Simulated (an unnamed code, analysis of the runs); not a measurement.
# From contact to tunnelling in a linear K chain

Aim: how does the conductance of a linear K chain fall as one bond is opened?

Calculated with the unnamed code; DFT PBE, plane waves, PAW; relaxation of a chain's period, in the first sound run; inputs show where later runs differ.

Most raw output is cut from this account.

## (1) The structure

The cell holds 1 atom: 1 K. Its edges and angles: a = 7.500 Å, b = 7.500 Å, c = 3.776 Å, α = 90.0°, β = 90.0°, γ = 90.0°. Vacuum lies along a and b. The structure's axis is c.

## (2) Relaxing the period

Band widths follow the bond lengths, so the chain is relaxed first. The atoms and the third cell vector are free; the box across stays fixed as vacuum. Moments are seeded so that a magnetic state can form if it lies lower. A Fermi-Dirac smearing is set since the result may be a metal. The pressure printed is a third of the stress's trace over the whole box, vacuum included; only the stress along the axis is relaxed.

Input file input.yaml:

```yaml
crystal:
  lattice:
    - [7.5, 0.0, 0.0]
    - [0.0, 7.5, 0.0]
    - [0.0, 0.0, 3.7758]
  atoms:
    - { symbol: K, position: [0.5, 0.5, 0.0], spin: 0.5 }
magnetization:
  spin_polarized: true
kpoints:
  mp_grid: { grid: [1, 1, 22] }
scf:
  occupations: { method: fermi_dirac, width: 0.05 }
hamiltonian:
  xc: pbe
relax:
  cell: { fix: [a, b, alpha, beta, gamma] }
  max_steps: 60
```

Started as:

```sh
dft run input.yaml --threads 4 --pin off --max-ram 8192MiB --backend cpu --events-out ev --progress --plain --runs-dir out
```

It took 11 s on 4 threads of AMD EPYC 7R43, shared host; peak memory 0.46 GiB; 35 s of CPU time.

Relaxation path:

| step | energy less that of the first step (eV) | largest force component (eV/Å) | pressure (GPa) | volume (Å³) |
| --- | --- | --- | --- | --- |
| 1 | 0.0000 | 0.0000 | -0.16 | 212.39 |
| 2 | -0.0078 | 0.0000 | -0.17 | 214.46 |
| 3 | -0.0356 | 0.0000 | -0.25 | 224.81 |
| 4 | -0.0480 | 0.0000 | -0.30 | 235.09 |
| 5 | -0.0496 | 0.0000 | -0.32 | 239.32 |
| 6 | -0.0497 | 0.0000 | -0.32 | 240.86 |
| 7* | -0.0499 | 0.0000 | -0.32 | 240.86 |

Relaxation steps marked * repeat the geometry before them on a plane-wave basis chosen anew for their cell, so energy and pressure can jump there.

| cell as run | before | after | change |
| --- | --- | --- | --- |
| c (Å) | 3.776 | 4.282 | +13.4 % |

The relaxed structure:

```xyz
1
Lattice="7.5000 0.0000 0.0000 0.0000 7.5000 0.0000 0.0000 0.0000 4.2819" Properties=species:S:1:pos:R:3
K     3.7500    3.7500    0.0000
```

Numbers from this step:

| Property | Result |
| --- | --- |
| energy at zero smearing | -1537.5687 eV |
| cell length along the wire | 4.282 Å |

The cell's length comes to 4.282 Å with no moment. That is +13 % against the start, more than a small adjustment.

The cell grew by 13.4 % in its periodic edges.

## (3) The perfect wire

This step: DFT PBE, plane waves, PAW; channels and complex bands of a perfect chain (unnamed code).

At the relaxed period the Bloch states of the perfect chain are found at each energy: those that move forward count the open channels, and those that decay describe how a disturbance dies away inside the wire itself. An energy step of 0.035 eV is under the 0.039 eV that the program asks for its thermal average at 300 K.

Input file input.yaml:

```yaml
crystal:
  lattice:
    - [7.5, 0.0, 0.0]
    - [0.0, 7.5, 0.0]
    - [0.0, 0.0, 4.28193275]
  atoms:
    - { symbol: K, position: [0.5, 0.5, 0.0] }
kpoints:
  mp_grid: { grid: [1, 1, 19] }
scf:
  occupations: { method: fermi_dirac, width: 0.05 }
hamiltonian:
  xc: pbe
output:
  transmission:
    e_range: [-2, 2]
    de: 0.035
    kmesh: [1, 1]
    reduced_basis: true
    leads: [[0, 0]]
```

Elapsed: 14 s, on 4 threads; peak memory 0.48 GiB; 43 s of CPU time.

This step gave:

```yaml
energy_at_zero_smearing: -1537.5679 eV
channels_at_the_energy_nearest_the_fermi_level_one_spin: 1
conductance_of_the_lead_as_this_run_defines_it: 1.0000 G₀
band_gap: 0 eV
```

Open channels of the lead, one spin against energy, zero at the Fermi level:

energy (eV), open channels of the lead, one spin and a bar:
```
   -0.600       0.00 
   -0.390       1.00 ##############################
   -0.215       1.00 ##############################
   -0.005       1.00 ##############################
    0.205       1.00 ##############################
    0.415       1.00 ##############################
    0.590       1.00 ##############################
    0.800       1.00 ##############################
    1.010       1.00 ##############################
    1.185       1.00 ##############################
    1.395       1.00 ##############################
    1.605       0.00 
    1.815       1.00 ##############################
```

The slowest values at each energy, most degenerate partners merged, listed up to 1.5 1/Å. The Im kz of the slowest decaying states by energy, zero at the Fermi level:

| energy (eV) | decay 1 (Å⁻¹) | decay 2 (Å⁻¹) | decay 3 (Å⁻¹) | decay 4 (Å⁻¹) |
| --- | --- | --- | --- | --- |
| -2.0000 | 0.536 | 0.909 | 1.08 | 1.17 |
| -1.7550 | 0.491 | 0.880 | 1.05 | 1.14 |
| -1.5100 | 0.439 | 0.852 | 1.02 | 1.11 |
| -1.2650 | 0.378 | 0.822 | 0.986 | 1.08 |
| -0.9850 | 0.290 | 0.788 | 0.947 | 1.04 |
| -0.7400 | 0.177 | 0.758 | 0.912 | 1.01 |
| -0.4950 | 0.726 | 0.875 | 0.970 | 1.05 |
| -0.2500 | 0.693 | 0.837 | 0.932 | 1.03 |
| -0.0050 | 0.659 | 0.797 | 0.891 | 1.01 |
| 0.2400 | 0.623 | 0.754 | 0.848 | 0.989 |
| 0.4850 | 0.585 | 0.709 | 0.802 | 0.965 |
| 0.7650 | 0.538 | 0.654 | 0.744 | 0.936 |
| 1.0100 | 0.493 | 0.601 | 0.689 | 0.902 |
| 1.2550 | 0.443 | 0.542 | 0.627 | 0.863 |
| 1.5000 | 0.0109 | 0.385 | 0.477 | 0.556 |
| 1.7450 | 0.316 | 0.400 | 0.470 | 0.777 |

By hand: the program gives 1.3774 × 10^14 S/m² over the cell's cross-section of 56.25 Å² = 5.625 × 10^-19 m², so one cell conducts 7.748 × 10^-5 S. Divided by G0 = 2e²/h = 7.748 × 10^-5 S this is 1.000 G0, a resistance of 12.9 kΩ.

At the computed energy nearest the Fermi level there are 1 channel a spin, and the thermal average gives 1.000 G₀.

## (4) Transmission, stretch of the bond -0.2 Å

This step: DFT PBE, plane waves, PAW; transmission of a junction in a chain (unnamed code).

System of this step: linear K chain. The cell holds 12 atoms: 12 K. Cell: a = 7.500 Å, b = 7.500 Å, c = 51.183 Å, α = 90.0°, β = 90.0°, γ = 90.0°. Vacuum lies along a and b. The structure's axis is c.

The cell is now read as a scatterer between two semi-infinite leads, named by two sites one period apart. The scattering states in its self-consistent potential are matched to the leads' states at each energy. One point across is taken, as for a wire in vacuum.

Input file input.yaml:

```yaml
crystal:
  lattice:
    - [7.5, 0.0, 0.0]
    - [0.0, 7.5, 0.0]
    - [0.0, 0.0, 51.1831930003]
  atoms:
    - { symbol: K, position: [0.5, 0.5, 0.0] }
    - { symbol: K, position: [0.5, 0.5, 0.083658961] }
    - { symbol: K, position: [0.5, 0.5, 0.167317922] }
    - { symbol: K, position: [0.5, 0.5, 0.250976883] }
    - { symbol: K, position: [0.5, 0.5, 0.334635844] }
    - { symbol: K, position: [0.5, 0.5, 0.418294805] }
    - { symbol: K, position: [0.5, 0.5, 0.498046234] }
    - { symbol: K, position: [0.5, 0.5, 0.581705195] }
    - { symbol: K, position: [0.5, 0.5, 0.665364156] }
    - { symbol: K, position: [0.5, 0.5, 0.749023117] }
    - { symbol: K, position: [0.5, 0.5, 0.832682078] }
    - { symbol: K, position: [0.5, 0.5, 0.916341039] }
kpoints:
  mp_grid: { grid: [1, 1, 3] }
scf:
  occupations: { method: fermi_dirac, width: 0.05 }
hamiltonian:
  xc: pbe
output:
  transmission:
    e_range: [-2, 2]
    de: 0.035
    kmesh: [1, 1]
    reduced_basis: true
    leads: [[11, 0]]
  dos: { projected: true, e_range: [-4, 3] }
  write_potential: true
  write_density: true
  volumetric_format: npy
```

It took 59 s on 4 threads; peak memory 2.5 GiB; 3.4 min of CPU time.

This step gave:

```yaml
energy_at_zero_smearing: -18450.8130 eV
transmission_at_the_energy_nearest_the_fermi_level_one_spin: 0.9979
step_of_the_lead_s_hamiltonian: 0.3 meV
conductance_of_the_junction: 0.9979 G₀
```

Transmission, one spin against energy, zero at the Fermi level:

| energy (eV) | transmission, one spin |
| --- | --- |
| -2.00 | 0 |
| -1.90 | 0 |
| -1.79 | 0 |
| -1.69 | 0 |
| -1.58 | 0 |
| -1.48 | 0 |
| -1.37 | 0 |
| -1.23 | 0 |
| -1.12 | 0 |
| -1.02 | 0 |
| -0.92 | 0 |
| -0.81 | 0 |
| -0.70 | 0 |
| -0.60 | 0 |
| -0.49 | 0.970 |
| -0.39 | 0.988 |
| -0.28 | 0.993 |
| -0.18 | 0.996 |
| -0.07 | 0.998 |
| -0.01 | 0.998 |
| 0.07 | 0.998 |
| 0.17 | 0.998 |
| 0.28 | 0.998 |
| 0.38 | 0.998 |
| 0.48 | 0.999 |
| 0.59 | 0.999 |
| 0.69 | 0.999 |
| 0.80 | 1.000 |
| 0.91 | 1.000 |
| 1.01 | 1.000 |
| 1.11 | 1.000 |
| 1.22 | 1.000 |
| 1.36 | 0.999 |
| 1.47 | 0.986 |
| 1.57 | 0 |
| 1.68 | 0.730 |
| 1.78 | 0.995 |
| 1.89 | 0.998 |
| 1.99 | 0.999 |

Table of open channels of the lead, one spin by energy, zero at the Fermi level:

| energy (eV) | open channels of the lead, one spin |
| --- | --- |
| -0.600 | 0 |
| -0.390 | 1 |
| -0.215 | 1 |
| -0.005 | 1 |
| 0.205 | 1 |
| 0.415 | 1 |
| 0.590 | 1 |
| 0.800 | 1 |
| 1.010 | 1 |
| 1.185 | 1 |
| 1.395 | 1 |
| 1.605 | 0 |
| 1.815 | 1 |

Projected DOS an atom over height of the atomic layer and energy from the Fermi level. Layers: K K K K K K K K K K K K (hydrogen named only where alone); broadened by a Gaussian of 0.15 eV, since few k-points sample the long cell.

Ten even steps from '0' (0.00 states/eV) to '9' (1.56 states/eV), each cell a mean:
```
111111111111
222222222222
333333333333
333333333333
444444444444
555454454555
666666666666
999999999999
777778877777
111111111111
000000000000
000000000000
000000000000
000000000000
000000000000
000000000000
000000000000
000000000000
000000000000
000000000000
000000000000
000000000000
```
Columns: height of the atomic layer (Å) from 0 to 46.9; rows upwards: energy from the Fermi level (eV) from -3.98 to 1.47.

By hand: the program gives 1.3745 × 10^14 S/m² over the cell's cross-section of 56.25 Å² = 5.625 × 10^-19 m², so one cell conducts 7.732 × 10^-5 S. Divided by G0 = 2e²/h = 7.748 × 10^-5 S this is 0.998 G0, a resistance of 12.9 kΩ.

The conductance is 0.998 G₀, with 1 channel a spin open in the lead. The lead's Hamiltonian steps by 0.3 meV, which the program lets pass, though it counts in the error estimate.

## (5) The open system, stretch of the bond 0.3 Å

The bond is now opened by 0.3 Å, the other bonds kept.

The cell differs from the one that the last finished run ended in (c 51.183 → 51.683 Å).

input.yaml, the sections that differ from step 4:

```yaml
crystal:
  lattice:
    - [7.5, 0.0, 0.0]
    - [0.0, 7.5, 0.0]
    - [0.0, 0.0, 51.6831930003]
  atoms:
    - { symbol: K, position: [0.5, 0.5, 0.0] }
    - { symbol: K, position: [0.5, 0.5, 0.082849617] }
    - { symbol: K, position: [0.5, 0.5, 0.165699234] }
    - { symbol: K, position: [0.5, 0.5, 0.248548851] }
    - { symbol: K, position: [0.5, 0.5, 0.331398468] }
    - { symbol: K, position: [0.5, 0.5, 0.414248085] }
    - { symbol: K, position: [0.5, 0.5, 0.502902297] }
    - { symbol: K, position: [0.5, 0.5, 0.585751915] }
    - { symbol: K, position: [0.5, 0.5, 0.668601532] }
    - { symbol: K, position: [0.5, 0.5, 0.751451149] }
    - { symbol: K, position: [0.5, 0.5, 0.834300766] }
    - { symbol: K, position: [0.5, 0.5, 0.917150383] }
# kpoints, scf, hamiltonian, output: as in step 4
```

Run time: 59 s. Hardware: 4 threads; peak memory 2.5 GiB.

This step gave:

| Item | Value |
| --- | --- |
| energy at zero smearing | -18450.8095 eV |
| transmission at the energy nearest the Fermi level, one spin | 0.9939 |
| step of the lead's Hamiltonian | 0.4 meV |
| conductance of the junction | 0.9937 G₀ |

Transmission, one spin against energy, zero at the Fermi level:

| energy (eV) | transmission, one spin |
| --- | --- |
| -2.000 | 0 |
| -1.790 | 0 |
| -1.615 | 0 |
| -1.405 | 0 |
| -1.195 | 0 |
| -0.985 | 0 |
| -0.810 | 0 |
| -0.600 | 0 |
| -0.390 | 0.969 |
| -0.215 | 0.987 |
| -0.005 | 0.994 |
| 0.205 | 0.993 |
| 0.415 | 0.995 |
| 0.590 | 0.997 |
| 0.800 | 0.998 |
| 1.010 | 1.000 |
| 1.185 | 1.000 |
| 1.395 | 0.997 |
| 1.605 | 0 |
| 1.815 | 0.991 |

Projected DOS an atom over height of the atomic layer and energy from the Fermi level. Layers: K K K K K K K K K K K K (hydrogen named only where alone); broadened by a Gaussian of 0.15 eV, since few k-points sample the long cell.

Values in states/eV, 22 rows by 12 columns, each cell a mean:
```
0.20 0.20 0.20 0.20 0.19 0.19 0.20 0.20 0.20 0.20 0.20 0.20
0.37 0.38 0.38 0.38 0.35 0.35 0.38 0.38 0.38 0.37 0.37 0.37
0.49 0.48 0.49 0.51 0.48 0.48 0.51 0.49 0.48 0.49 0.50 0.50
0.58 0.56 0.54 0.59 0.57 0.57 0.59 0.54 0.56 0.58 0.56 0.56
0.67 0.72 0.67 0.68 0.73 0.73 0.68 0.67 0.72 0.67 0.69 0.69
0.79 0.79 0.83 0.74 0.88 0.88 0.74 0.83 0.79 0.79 0.80 0.80
1.04 1.06 1.06 1.00 1.20 1.20 1.00 1.06 1.06 1.04 1.06 1.06
1.55 1.54 1.52 1.63 1.62 1.62 1.63 1.52 1.54 1.55 1.54 1.54
1.16 1.15 1.17 1.15 0.97 0.97 1.15 1.17 1.15 1.16 1.15 1.15
0.16 0.16 0.16 0.14 0.11 0.11 0.14 0.16 0.16 0.16 0.16 0.16
0.00 0.00 0.00 0.00 0.00 0.00 0.00 0.00 0.00 0.00 0.00 0.00
0.00 0.00 0.00 0.00 0.00 0.00 0.00 0.00 0.00 0.00 0.00 0.00
0.00 0.00 0.00 0.00 0.00 0.00 0.00 0.00 0.00 0.00 0.00 0.00
0.00 0.00 0.00 0.00 0.00 0.00 0.00 0.00 0.00 0.00 0.00 0.00
0.00 0.00 0.00 0.00 0.00 0.00 0.00 0.00 0.00 0.00 0.00 0.00
0.00 0.00 0.00 0.00 0.00 0.00 0.00 0.00 0.00 0.00 0.00 0.00
0.00 0.00 0.00 0.00 0.00 0.00 0.00 0.00 0.00 0.00 0.00 0.00
0.00 0.00 0.00 0.00 0.00 0.00 0.00 0.00 0.00 0.00 0.00 0.00
0.00 0.00 0.00 0.00 0.00 0.00 0.00 0.00 0.00 0.00 0.00 0.00
0.00 0.00 0.00 0.00 0.00 0.00 0.00 0.00 0.00 0.00 0.00 0.00
0.00 0.00 0.00 0.00 0.00 0.00 0.00 0.00 0.00 0.00 0.00 0.00
0.00 0.00 0.00 0.00 0.00 0.00 0.00 0.00 0.00 0.00 0.00 0.00
```
Columns: height of the atomic layer (Å) from 4.28 to 51.7; rows upwards: energy from the Fermi level (eV) from -3.98 to 1.47.

The conductance is 0.994 G₀, with 1 channel a spin open in the lead. The conductance is 1.00 times that of the last run that gave one. The lead's Hamiltonian steps by 0.4 meV, which the program lets pass, though it counts in the error estimate.

## (6) Landauer integrals

This step: Landauer integrals over the computed T(E), interpolated linearly between its energies (analysis of the runs above).

Conductance and thermopower are moments of T(E) over the thermal window; sliding the window along E stands for a gate that leaves T(E) rigid.

This step gave:

| Item | Value |
| --- | --- |
| conductance at 300 K, interpolated from T(E) | 0.9937 G₀ |
| thermopower at 300 K | -0.03678 μV/K |
| Lorenz number over L0 | 0.9988 |

T(E) held rigid; rough near sharp steps of T(E). Table of conductance at 300 K by shift of the leads' level:

shift of the leads' level (eV), log10 conductance at 300 K (G₀) and a bar from the least value:
```
   -0.700       -2.1 
   -0.600       -0.6 ######################
   -0.500       -0.1 #############################
   -0.350        0.0 ##############################
   -0.250        0.0 ##############################
   -0.150        0.0 ##############################
   -0.050        0.0 ##############################
    0.100        0.0 ##############################
    0.200        0.0 ##############################
    0.300        0.0 ##############################
    0.400        0.0 ##############################
    0.550        0.0 ##############################
    0.650        0.0 ##############################
    0.750        0.0 ##############################
    0.850        0.0 ##############################
    1.000        0.0 ##############################
    1.100        0.0 ##############################
    1.200        0.0 ##############################
    1.300        0.0 ##############################
    1.450       -0.1 ############################
    1.550       -1.1 ##############
    1.650       -0.5 ######################
```

T(E) held rigid; rough near sharp steps of T(E). Table of thermopower at 300 K by shift of the leads' level:

| shift of the leads' level (eV) | thermopower at 300 K (μV/K) |
| --- | --- |
| -0.700 | -472 |
| -0.650 | -310 |
| -0.550 | -68.2 |
| -0.500 | -23.3 |
| -0.450 | -7.73 |
| -0.400 | -2.95 |
| -0.300 | -0.819 |
| -0.250 | -0.565 |
| -0.200 | -0.427 |
| -0.150 | -0.317 |
| -0.050 | -0.115 |
| 0.000 | -0.0368 |
| 0.050 | 0.0146 |
| 0.150 | 0.0283 |
| 0.200 | 8.0e-4 |
| 0.250 | -0.0346 |
| 0.300 | -0.0661 |
| 0.400 | -0.0934 |
| 0.450 | -0.0902 |
| 0.500 | -0.0813 |
| 0.550 | -0.0712 |
| 0.650 | -0.0563 |
| 0.700 | -0.0524 |
| 0.750 | -0.0498 |
| 0.800 | -0.0477 |
| 0.900 | -0.0412 |
| 0.950 | -0.0365 |
| 1.000 | -0.0310 |
| 1.100 | -0.0171 |
| 1.150 | -0.00621 |
| 1.200 | 0.0262 |
| 1.250 | 0.162 |
| 1.350 | 3.68 |
| 1.400 | 16.2 |
| 1.450 | 59.4 |
| 1.500 | 155 |
| 1.600 | -185 |
| 1.650 | -154 |

The two levels move by half the bias each and T(E) is held rigid. Table of current from the zero-bias T(E) by bias:

| bias (V) | current from the zero-bias T(E) (μA) |
| --- | --- |
| 0.000 | 0 |
| 0.100 | 7.70 |
| 0.200 | 15.4 |
| 0.300 | 23.1 |
| 0.400 | 30.8 |
| 0.500 | 38.4 |
| 0.600 | 46.1 |
| 0.700 | 53.7 |
| 0.800 | 61.3 |
| 0.900 | 68.9 |
| 1.000 | 76.2 |
| 1.100 | 83.1 |
| 1.200 | 88.7 |
| 1.300 | 93.2 |
| 1.400 | 97.1 |
| 1.500 | 101 |
| 1.600 | 105 |
| 1.700 | 109 |
| 1.800 | 113 |
| 1.900 | 116 |
| 2.000 | 120 |

By hand, Mott's formula: S = −(π²k²T/3e) d ln T/dE, and π²k²T/3e = 7.33 μV/K × eV at 300 K. The computed T is 0.993 at -0.075 eV and 0.994 at +0.065 eV, so d ln T/dE ≈ 0.00478 per eV and S ≈ -0.0350 μV/K, against -0.0368 from the integrals.

The thermopower is -0.0368 μV/K. The Lorenz ratio is 1.00, where the Wiedemann-Franz law gives 1. Moving the level by up to 0.1 eV either way gives -0.21 to 0.036 μV/K.

## (7) Transmission between the leads, stretch of the bond 0.7 Å

This step: DFT PBE, plane waves, PAW; transmission of a junction in a chain (unnamed code).

The bond is now opened by 0.7 Å, the other bonds kept.

The cell differs from the one that the last finished run ended in (c 51.683 → 52.083 Å).

input.yaml, the sections that differ from step 5:

```yaml
crystal:
  lattice:
    - [7.5, 0.0, 0.0]
    - [0.0, 7.5, 0.0]
    - [0.0, 0.0, 52.0831930003]
  atoms:
    - { symbol: K, position: [0.5, 0.5, 0.0] }
    - { symbol: K, position: [0.5, 0.5, 0.08221333] }
    - { symbol: K, position: [0.5, 0.5, 0.164426661] }
    - { symbol: K, position: [0.5, 0.5, 0.246639991] }
    - { symbol: K, position: [0.5, 0.5, 0.328853321] }
    - { symbol: K, position: [0.5, 0.5, 0.411066652] }
    - { symbol: K, position: [0.5, 0.5, 0.506720018] }
    - { symbol: K, position: [0.5, 0.5, 0.588933348] }
    - { symbol: K, position: [0.5, 0.5, 0.671146679] }
    - { symbol: K, position: [0.5, 0.5, 0.753360009] }
    - { symbol: K, position: [0.5, 0.5, 0.835573339] }
    - { symbol: K, position: [0.5, 0.5, 0.91778667] }
# kpoints, scf, hamiltonian, output: as in step 5
```

Wall time 57 s (4 threads); peak memory 2.5 GiB; 3.3 min of CPU time.

Transmission, one spin against energy, zero at the Fermi level:

| energy (eV) | transmission, one spin |
| --- | --- |
| -2.000 | 0 |
| -1.790 | 0 |
| -1.615 | 0 |
| -1.405 | 0 |
| -1.195 | 0 |
| -0.985 | 0 |
| -0.810 | 0 |
| -0.600 | 0 |
| -0.390 | 0.837 |
| -0.215 | 0.926 |
| -0.005 | 0.962 |
| 0.205 | 0.956 |
| 0.415 | 0.967 |
| 0.590 | 0.979 |
| 0.800 | 0.988 |
| 1.010 | 0.996 |
| 1.185 | 1.000 |
| 1.395 | 0.986 |
| 1.605 | 0 |
| 1.815 | 0.949 |

The conductance is 0.961 G₀, with 1 channel a spin open in the lead. The conductance is 0.97 times that of the last run that gave one. The lead's Hamiltonian steps by 1.0 meV, which the program lets pass, though it counts in the error estimate.

## (8) Transmission between the leads, stretch of the bond 1.2 Å

The bond is now opened by 1.2 Å, the other bonds kept.

The cell differs from the one that the last finished run ended in (c 52.083 → 52.583 Å).

input.yaml, the sections that differ from step 7:

```yaml
crystal:
  lattice:
    - [7.5, 0.0, 0.0]
    - [0.0, 7.5, 0.0]
    - [0.0, 0.0, 52.5831930003]
  atoms:
    - { symbol: K, position: [0.5, 0.5, 0.0] }
    - { symbol: K, position: [0.5, 0.5, 0.081431585] }
    - { symbol: K, position: [0.5, 0.5, 0.16286317] }
    - { symbol: K, position: [0.5, 0.5, 0.244294755] }
    - { symbol: K, position: [0.5, 0.5, 0.32572634] }
    - { symbol: K, position: [0.5, 0.5, 0.407157925] }
    - { symbol: K, position: [0.5, 0.5, 0.51141049] }
    - { symbol: K, position: [0.5, 0.5, 0.592842075] }
    - { symbol: K, position: [0.5, 0.5, 0.67427366] }
    - { symbol: K, position: [0.5, 0.5, 0.755705245] }
    - { symbol: K, position: [0.5, 0.5, 0.83713683] }
    - { symbol: K, position: [0.5, 0.5, 0.918568415] }
# kpoints, scf, hamiltonian, output: as in step 7
```

Run time: 65 s. Hardware: 4 threads; peak memory 2.6 GiB; 3.8 min of CPU time.

The conductance is 0.875 G₀, with 1 channel a spin open in the lead. The conductance is 0.91 times that of the last run that gave one. The lead's Hamiltonian steps by 1.6 meV, which the program lets pass, though it counts in the error estimate.

(Continued in part 2 of 2.)

[Logs are printed without paths, hosts, clocks, repeated set-up lines and the standing remarks that a program may print on its own settings, such as how far it seeks lower states.]

[Hosts, paths, dates, database ids (printed as entryN), source tags and the programs' standing remarks are cut or masked in the printed files.]
